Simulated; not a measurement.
# The stack of blue phosphorene under 1T-ZrO2, shifted by a third of the diagonal between two gates

How do the bands of the stack of blue phosphorene under 1T-ZrO2, shifted by a third of the diagonal follow a displacement field between two gates?

Calculated with an electronic-structure code; plane-wave DFT, LDA, built-in PAW, in the first sound run; inputs show where later runs differ.

Most raw output is cut from this account.

## 1. Set-up

The cell holds 5 atoms: 2 P, 2 O and 1 Zr. Cell: a = 3.275 Å, b = 3.275 Å, c = 44.556 Å, α = 90.0°, β = 90.0°, γ = 120.0°. Regions: layer 1: blue phosphorene, 2 atoms (2 P); layer 2: 1T-ZrO2, 3 atoms (2 O and 1 Zr). Vacuum lies along c.

## 2. Relaxing the slab

The starting cell is a guess, so the in-plane lattice and the atoms are relaxed first, with the slab cut off from its images along the normal.

input.yaml

```yaml
crystal:
  lattice:
    - [3.275, 0.0, 0.0]
    - [-1.6375, 2.8362331974, 0.0]
    - [0.0, 0.0, 44.5563535856]
  atoms:
    - { symbol: P, position: [0.6666666667, 0.3333333333, 0.4241819287] }
    - { symbol: P, position: [0.3333333333, 0.6666666667, 0.4520118542] }
    - { symbol: O, position: [0.0, 0.0, 0.5204644935] }
    - { symbol: Zr, position: [0.3333333333, 0.6666666667, 0.5481412824] }
    - { symbol: O, position: [0.6666666667, 0.3333333333, 0.5758180713] }
  periodic: [true, true, false]
kpoints:
  mp_grid: { grid: [12, 12, 1] }
hamiltonian:
  xc: lda
scf:
  occupations: { method: fermi_dirac, width: 0.05 }
  convergence: { dr2_threshold: 1.0e-09 }
relax:
  f_tol: 0.004
  max_steps: 90
  cell: {}
output:
  write_potential: true
  write_density: true
  volumetric_format: npy
```

Command:

```
$ dft run input.yaml --threads 4 --pin off --max-ram 6144MiB --backend cpu --events-out ev --progress --plain --runs-dir out
```

Wall time 54 s (4 threads of Arm Neoverse V1, shared host); peak memory 0.68 GiB; 3.5 min of CPU time.

Step by step:

```
step  energy less that of the first step (eV)  largest force component (eV/Å)  volume (Å³)
   1                                   0.0000                          4.2738       413.87
   2                                  -1.2282                          1.7490       410.29
   3                                  -1.4186                          0.7270       396.33
   4                                  -1.4660                          0.0772       403.60
   5                                  -1.4663                          0.0838       403.52
   6                                  -1.4675                          0.0194       404.23
   7                                  -1.4675                          0.0027       404.27
  8*                                  -1.4631                          0.0029       404.27
   9                                  -1.4632                          0.0012       404.05
 10*                                  -1.4631                          0.0012       404.05
```

Relaxation steps marked * repeat the geometry before them on a plane-wave basis chosen anew for their cell, so energy and pressure can jump there.

The run keeps the 6 symmetry operations that it works with, so distortions that break them were not tested.

```
cell as run  before  after  change
      a (Å)   3.275  3.236  -1.2 %
      b (Å)   3.275  3.236  -1.2 %
```

The atoms that moved most (Å, along periodic axes as changes of fractional coordinates times the final cell, across vacuum about the mean position):

```
atom     dx     dy      dz  length
  O5  0.000  0.000  -0.529   0.529
  P1  0.000  0.000   0.361   0.361
  P2  0.000  0.000   0.354   0.354
 Zr4  0.000  0.000  -0.241   0.241
  O3  0.000  0.000   0.055   0.055
```

The relaxed structure:

```cif
data_structure
_symmetry_space_group_name_H-M 'P 1'
_symmetry_Int_Tables_number 1
_cell_length_a 3.2359
_cell_length_b 3.2359
_cell_length_c 44.5564
_cell_angle_alpha 90.000
_cell_angle_beta 90.000
_cell_angle_gamma 120.000
_cell_volume 404.05
loop_
_atom_site_label
_atom_site_type_symbol
_atom_site_fract_x
_atom_site_fract_y
_atom_site_fract_z
_atom_site_occupancy
P1 P 0.66667 0.33333 0.43228 1
P2 P 0.33333 0.66667 0.45996 1
O3 O 0.00000 0.00000 0.52169 1
Zr4 Zr 0.33333 0.66667 0.54274 1
O5 O 0.66667 0.33333 0.56394 1
```

The lattice constant a goes from 3.275 to 3.236 Å.

## 3. Gated layer, displacement field 0, start network

The slab is cut off from its images along the normal. Two sheets of opposite charge stand for the gates, so the stack stays neutral in a displacement field; barriers ahead of the sheets keep electrons from leaking to them. The uncharged case sets the zero.

The cell differs from the one that the last finished run ended in (c 44.556 → 42.666 Å).

input.yaml

```yaml
crystal:
  lattice:
    - [3.2359223237, 0.0, 0.0]
    - [-1.6179611619, 2.802390937, 0.0]
    - [0.0, 0.0, 42.6664823135]
  atoms:
    - { symbol: P, position: [0.6666666667, 0.3333333333, 0.4312518633] }
    - { symbol: P, position: [0.3333333333, 0.6666666667, 0.4601533139] }
    - { symbol: O, position: [0.0, 0.0, 0.5246257728] }
    - { symbol: Zr, position: [0.3333333333, 0.6666666667, 0.5466055998] }
    - { symbol: O, position: [0.6666666667, 0.3333333333, 0.5687481367] }
  periodic: [true, true, false]
  symmetry: { detect: true }
kpoints:
  mp_grid: { grid: [54, 54, 1] }
  band_path:
    path: [[0, 0, 0], [0.5, 0, 0], [0.33333333, 0.33333333, 0], [0, 0, 0]]
    npoints: 16
hamiltonian:
  xc: lda
scf:
  occupations: { method: fermi_dirac, width: 0.02585 }
  convergence: { dr2_threshold: 1.0e-10 }
output:
  forces: true
  eigenvalues: true
  dos: { projected: true, e_range: [-3, 3], de: 0.01 }
  write_potential: true
  write_density: true
  volumetric_format: npy
  elf: true
external_charges:
  - { charge: 0, barrier: 10, axis: 3, height: 28.766, sigma: 0.25 }
  - { charge: 0, barrier: 10, axis: 3, height: 13.9, sigma: 0.25 }
```

Run time: 1.7 min. Hardware: 4 threads; peak memory 2 GiB; 6.9 min of CPU time.

Numbers from this step:

- gap on the k-mesh: 1.794 eV
- gap along the path: 1.796 eV
- smallest direct gap along the path: 2.045 eV
- gap, the smaller of path and mesh: 1.794 eV
- potential beyond the upper barrier and gate, less the barrier, from the Fermi level: 5.408 eV

Running mean over a fixed 2.5 Å (it still follows the layers) of the planar mean; beyond a gate it holds the 10 eV model barrier. Table of electron's electrostatic potential energy less the Fermi level by z:

z (Å), electron's electrostatic potential energy less the Fermi level (eV) and a bar from the least value:
```
        4       15.4 ##############################
        5       15.4 ##############################
        6       15.4 ##############################
        7       15.4 ##############################
        8       15.4 ##############################
        9       15.4 ##############################
       10       15.4 ##############################
       11       15.4 ##############################
       12       15.4 ##############################
       13       13.9 ############################
       14       10.0 ########################
       15        6.1 ####################
       16        5.1 ###################
       17        1.6 ###############
       18       -5.1 #######
       19      -10.3 ##
       20       -5.3 #######
       21       -0.4 #############
       22       -4.2 ########
       23      -11.7 
       24       -9.6 ##
       25       -0.8 ############
       26        4.8 ##################
       27        5.4 ###################
       28        7.4 #####################
       29       11.3 #########################
       30       14.9 #############################
       31       15.4 ##############################
       32       15.4 ##############################
       33       15.4 ##############################
       34       15.4 ##############################
       35       15.4 ##############################
       36       15.4 ##############################
       37       15.4 ##############################
       38       15.4 ##############################
       39       15.4 ##############################
```

The density of states has structure finer than the step of the table below, so its rows give means over 0.2 eV, whole bins alone (the curve runs from -3 to 2.65 eV). Peaks (eV: height): -2.89: 5.26, -2.83: 7.24, -0.95: 8.19, 1.69: 4.29, 2.05: 6.63, 2.35: 4.22, 2.58: 7.13.

Density of states against energy, zero at the Fermi level of the run, which the smearing sets inside the gap; means over each step:

energy (eV), density of states (states/eV a cell) and a bar:
```
     -2.8       3.02 ###################
     -2.6       0.54 ###
     -2.4       0.72 #####
     -2.2       1.87 ############
     -2.0       1.23 ########
     -1.8       1.09 #######
     -1.6       1.03 #######
     -1.4       1.03 #######
     -1.2       1.62 ##########
     -1.0       3.49 ######################
     -0.8       0.00 
     -0.6       0.00 
     -0.4       0.00 
     -0.2       0.00 
      0.0       0.00 
      0.2       0.00 
      0.4       0.00 
      0.6       0.00 
      0.8       0.09 #
      1.0       0.98 ######
      1.2       1.07 #######
      1.4       1.22 ########
      1.6       2.39 ###############
      1.8       3.17 ####################
      2.0       4.67 ##############################
      2.2       3.69 ########################
      2.4       2.95 ###################
```

Projected DOS per atom over height of the atomic layer and energy from the Fermi level. Layers: P P O Zr O from below.

Ten even steps from '0' (0.00 states/eV) to '9' (2.82 states/eV), each cell a mean:
```
22050
22060
11090
22050
11000
11000
11000
00000
00000
00000
00000
00000
00000
11000
44000
11000
11000
11000
22000
11000
00000
11506
```
Columns: height of the atomic layer (Å) from 18.4 to 24.3 (not evenly spaced); rows upwards: energy from the Fermi level (eV) from -2.98 to 2.62.

The electronic bands at the labelled points (eV, zero at the Fermi level of the run, which the smearing sets inside the gap):

```
  point  band 14  band 15  band 16  band 17  band 18  band 19  band 20  band 21
      Γ    -2.98    -1.21    -1.08    -1.08     1.83     1.83     2.96     2.97
halfway    -3.54    -2.93    -2.48    -0.95     1.25     2.03     2.88     3.19
      M    -3.59    -3.31    -3.19    -2.28     0.93     1.68     2.56     2.90
halfway    -3.90    -3.54    -3.13    -2.27     1.58     2.25     2.87     3.25
      K    -3.86    -3.40    -2.73    -2.65     1.10     1.70     3.17     3.23
halfway    -4.00    -3.84    -2.78    -0.93     2.39     2.55     2.60     3.21
      Γ    -2.98    -1.21    -1.08    -1.08     1.83     1.83     2.96     2.97
```

Valence density in the ca plane at fractional y = 0.333, with atoms of P and O within 0.2 Å of it. It is the smooth field of the valence electrons, not physical close to the nuclei.

Ten steps, logarithmic in the rise over the least value, from '0' (0.0 e/Å³) to '9' (6.9 e/Å³), each cell a mean:
```
00000012444543321001222345553100000000000000
00000023544443210000112358985200000000000000
00000124542443210000012369995200000000000000
00000023444543211000112357874200000000000000
00000012344443321111223345542100000000000000
00000001233444332112344443321000000000000000
00000001122344432112445553210000000000000000
00000001233444332112344443321000000000000000
```
Columns run along c (16.0 Å, from fractional 0.35 to 0.72 of the cell), rows up along a (3.2 Å). Atoms in or near the plane, at fractional coordinates: P at (0.43, 0.67), O at (0.57, 0.67).

ELF in the ca plane at fractional y = 0.333, with atoms of P and O within 0.2 Å of it. It is the smooth field of the valence electrons, not physical close to the nuclei.

Ten even steps from '0' (0.00) to '9' (0.97), each cell a mean:
```
00000000135788877754310012111257763100000000
00000000368999414642100000003677875210000000
00000001369999201531000000014764786310000000
00000000258999525642100000002677875200000000
00000000025788777764420012211246753100000000
00000000001233456666640034322212210000000000
00000000000001134567751145423310000000000000
00000000001234556666640034311112321000000000
```
Columns run along c (16.0 Å, from fractional 0.30 to 0.68 of the cell), rows up along a (3.2 Å). Atoms in or near the plane, at fractional coordinates: P at (0.43, 0.67), O at (0.57, 0.67).

Electrostatic potential energy in the ca plane at fractional y = 0.333, with atoms of P and O within 0.2 Å of it. With pseudopotentials it is smooth inside the atoms' cores, unlike the true potential.

Ten even steps from '0' (-49 eV) to '9' (10 eV), each cell a mean:
```
88888887643467777888776666678888888888899999
88888876300047778888777762027888888888899999
88888876200036778888777750006888888888899999
88888877300157778888777763137888888888899999
88888887644566777888776666678888888888899999
88888887777666677887765556778888888888899999
88888888777765677887765445677888888888899999
88888887776666677887766556778888888888899999
```
Columns run along c (16.0 Å, from fractional 0.35 to 0.72 of the cell; values clipped at the 3rd and 97th percentile), rows up along a (3.2 Å). Atoms in or near the plane, at fractional coordinates: P at (0.43, 0.67), O at (0.57, 0.67).

The gap, the smaller of path and mesh, is 1.794 eV.

## 4. Gated layer, displacement field 1.81 V/nm

input.yaml, as its differences from that of step 3:

```diff
@@ -26,3 +26,2 @@
   eigenvalues: true
-  dos: { projected: true, e_range: [-3, 3], de: 0.01 }
   write_potential: true
@@ -30,5 +29,6 @@
   volumetric_format: npy
-  elf: true
 external_charges:
   - { charge: 0, barrier: 10, axis: 3, height: 28.766, sigma: 0.25 }
+  - { charge: -0.009068, axis: 3, height: 30.266, sigma: 0.5 }
   - { charge: 0, barrier: 10, axis: 3, height: 13.9, sigma: 0.25 }
+  - { charge: 0.009068, axis: 3, height: 12.4, sigma: 0.5 }
```

Wall time 1.9 min (4 threads); peak memory 2 GiB.

This step gave:

| Property | Result |
| --- | --- |
| gap on the k-mesh | 1.791 eV |
| gap along the path | 1.792 eV |
| smallest direct gap along the path | 2.041 eV |
| gap, the smaller of path and mesh | 1.791 eV |
| potential beyond the upper barrier and gate, less the barrier, from the Fermi level | 6.565 eV |

The electronic bands at the labelled points (eV, zero at the Fermi level of the run, which the smearing sets inside the gap):

```
  point  band 14  band 15  band 16  band 17  band 18  band 19  band 20  band 21
      Γ    -2.81    -1.20    -1.09    -1.09     1.99     1.99     2.96     2.97
halfway    -3.37    -2.76    -2.48    -0.95     1.25     2.20     3.05     3.35
      M    -3.44    -3.30    -3.03    -2.27     0.92     1.80     2.65     3.02
halfway    -3.73    -3.50    -2.98    -2.27     1.65     2.33     3.03     3.29
      K    -3.67    -3.27    -2.75    -2.60     1.09     1.86     3.34     3.39
halfway    -3.85    -3.81    -2.62    -0.93     2.48     2.63     2.74     3.28
      Γ    -2.81    -1.20    -1.09    -1.09     1.99     1.99     2.96     2.97
```

Force by atom:

```
atom  x (eV/Å)  y (eV/Å)  z (eV/Å)   size
  P1     0.000     0.000     0.000  0.000
  P2     0.000     0.000     0.002  0.002
  O3     0.000     0.000    -0.081  0.081
 Zr4     0.000     0.000     0.162  0.162
  O5     0.000     0.000    -0.081  0.081
```

The gap, the smaller of path and mesh, is 1.791 eV.

## 5. Gated layer, displacement field -1.81 V/nm

input.yaml, as its differences from that of step 4:

```diff
@@ -31,4 +31,4 @@
   - { charge: 0, barrier: 10, axis: 3, height: 28.766, sigma: 0.25 }
-  - { charge: -0.009068, axis: 3, height: 30.266, sigma: 0.5 }
+  - { charge: 0.009068, axis: 3, height: 30.266, sigma: 0.5 }
   - { charge: 0, barrier: 10, axis: 3, height: 13.9, sigma: 0.25 }
-  - { charge: 0.009068, axis: 3, height: 12.4, sigma: 0.5 }
+  - { charge: -0.009068, axis: 3, height: 12.4, sigma: 0.5 }
```

It took 2.1 min on 4 threads; peak memory 2 GiB.

Electronic bands along the path, in eV, zero at the Fermi level of the run, which the smearing sets inside the gap:

```
  point  band 14  band 15  band 16  band 17  band 18  band 19  band 20  band 21
      Γ    -3.14    -1.21    -1.08    -1.08     1.67     1.67     2.95     2.97
halfway    -3.70    -3.09    -2.48    -0.95     1.26     1.87     2.72     3.03
      M    -3.75    -3.35    -3.31    -2.29     0.93     1.56     2.45     2.81
halfway    -4.07    -3.59    -3.26    -2.27     1.48     2.19     2.71     3.16
      K    -4.05    -3.54    -2.72    -2.69     1.10     1.55     3.01     3.07
halfway    -4.16    -3.84    -2.95    -0.93     2.25     2.41     2.55     3.08
      Γ    -3.14    -1.21    -1.08    -1.08     1.67     1.67     2.95     2.97
```

The gap, the smaller of path and mesh, is 1.796 eV.

## 6. Gated layer, displacement field 3.62 V/nm

input.yaml, as its differences from that of step 5:

```diff
@@ -31,4 +31,4 @@
   - { charge: 0, barrier: 10, axis: 3, height: 28.766, sigma: 0.25 }
-  - { charge: 0.009068, axis: 3, height: 30.266, sigma: 0.5 }
+  - { charge: -0.018137, axis: 3, height: 30.266, sigma: 0.5 }
   - { charge: 0, barrier: 10, axis: 3, height: 13.9, sigma: 0.25 }
-  - { charge: -0.009068, axis: 3, height: 12.4, sigma: 0.5 }
+  - { charge: 0.018137, axis: 3, height: 12.4, sigma: 0.5 }
```

Wall time 2 min (4 threads); peak memory 2 GiB; 7.8 min of CPU time.

Electronic bands along the path, in eV, zero at the Fermi level of the run, which the smearing sets inside the gap:

```
  point  band 14  band 15  band 16  band 17  band 18  band 19  band 20  band 21
      Γ    -2.64    -1.20    -1.09    -1.09     2.16     2.16     2.95     2.96
halfway    -3.20    -2.60    -2.48    -0.95     1.25     2.37     3.22     3.50
      M    -3.35    -3.22    -2.87    -2.26     0.92     1.90     2.74     3.16
halfway    -3.58    -3.44    -2.82    -2.26     1.70     2.44     3.16     3.33
      K    -3.47    -3.15    -2.76    -2.54     1.09     2.02     3.50     3.56
halfway    -3.81    -3.65    -2.45    -0.93     2.49     2.78     2.90     3.31
      Γ    -2.64    -1.20    -1.09    -1.09     2.16     2.16     2.95     2.96
```

The gap, the smaller of path and mesh, is 1.786 eV.

## 7. Gated layer, displacement field -3.62 V/nm

input.yaml, as its differences from that of step 6:

```diff
@@ -26,2 +26,3 @@
   eigenvalues: true
+  dos: { projected: true, e_range: [-3, 3], de: 0.01 }
   write_potential: true
@@ -29,6 +30,7 @@
   volumetric_format: npy
+  elf: true
 external_charges:
   - { charge: 0, barrier: 10, axis: 3, height: 28.766, sigma: 0.25 }
-  - { charge: -0.018137, axis: 3, height: 30.266, sigma: 0.5 }
+  - { charge: 0.018137, axis: 3, height: 30.266, sigma: 0.5 }
   - { charge: 0, barrier: 10, axis: 3, height: 13.9, sigma: 0.25 }
-  - { charge: 0.018137, axis: 3, height: 12.4, sigma: 0.5 }
+  - { charge: -0.018137, axis: 3, height: 12.4, sigma: 0.5 }
```

Wall time 2 min (4 threads); peak memory 2 GiB; 8 min of CPU time.

The gap, the smaller of path and mesh, is 1.796 eV.

## 8. Gated layer, displacement field 5.43 V/nm

input.yaml, as its differences from that of step 7:

```diff
@@ -33,4 +33,4 @@
   - { charge: 0, barrier: 10, axis: 3, height: 28.766, sigma: 0.25 }
-  - { charge: 0.018137, axis: 3, height: 30.266, sigma: 0.5 }
+  - { charge: -0.027205, axis: 3, height: 30.266, sigma: 0.5 }
   - { charge: 0, barrier: 10, axis: 3, height: 13.9, sigma: 0.25 }
-  - { charge: -0.018137, axis: 3, height: 12.4, sigma: 0.5 }
+  - { charge: 0.027205, axis: 3, height: 12.4, sigma: 0.5 }
```

Wall time 2 min (4 threads); peak memory 2 GiB; 8.1 min of CPU time.

The gap, the smaller of path and mesh, is 1.779 eV.

## 9. The series together

This step: plane-wave DFT, LDA, built-in PAW; response to a displacement field between two gates.

The potential behind each gate is read from every run and counted from the uncharged case.

This step gave:

```yaml
electrostatic_distance_between_the_gates: 11.12 Å
geometric_distance_between_the_gates: 17.87 Å
```

Electron's potential behind the upper gate less behind the lower, less the value without field. The step of the electron's potential energy between the gates by displacement field D/eps0:

```
displacement field D/eps0 (V/nm)  step of the electron's potential energy between the gates (eV)
                           -3.62                                                           -4.03
                           -1.81                                                           -2.01
                            0.00                                                               0
                            1.81                                                            2.01
                            3.62                                                            4.02
                            5.43                                                            6.03
```

The smaller of the gaps on the path and on the k-mesh, counted as 0 under 0.03 eV. Gap against displacement field D/eps0:

```
displacement field D/eps0 (V/nm)  gap (eV)
                           -3.62      1.80
                           -1.81      1.80
                            0.00      1.79
                            1.81      1.79
                            3.62      1.79
                            5.43      1.78
```

By hand: 5.43 V/nm over the 17.87 Å between the sheets would give 9.70 V in vacuum; the run has 6.03 V, as over 11.11 Å.

[end of part 1 of 2]

[Logs are printed without paths, hosts, clocks, repeated set-up lines and the standing remarks that a program may print on its own settings, such as how far it seeks lower states.]

[Hosts, paths, dates, database ids (printed as entryN), source tags and the programs' standing remarks are cut or masked in the printed files.]

[Maps of the electrostatic potential energy from the program leave out the sawtooth potential of an applied field or a dipole correction, so their vacuum need not be flat; planar profiles and work functions include it.]
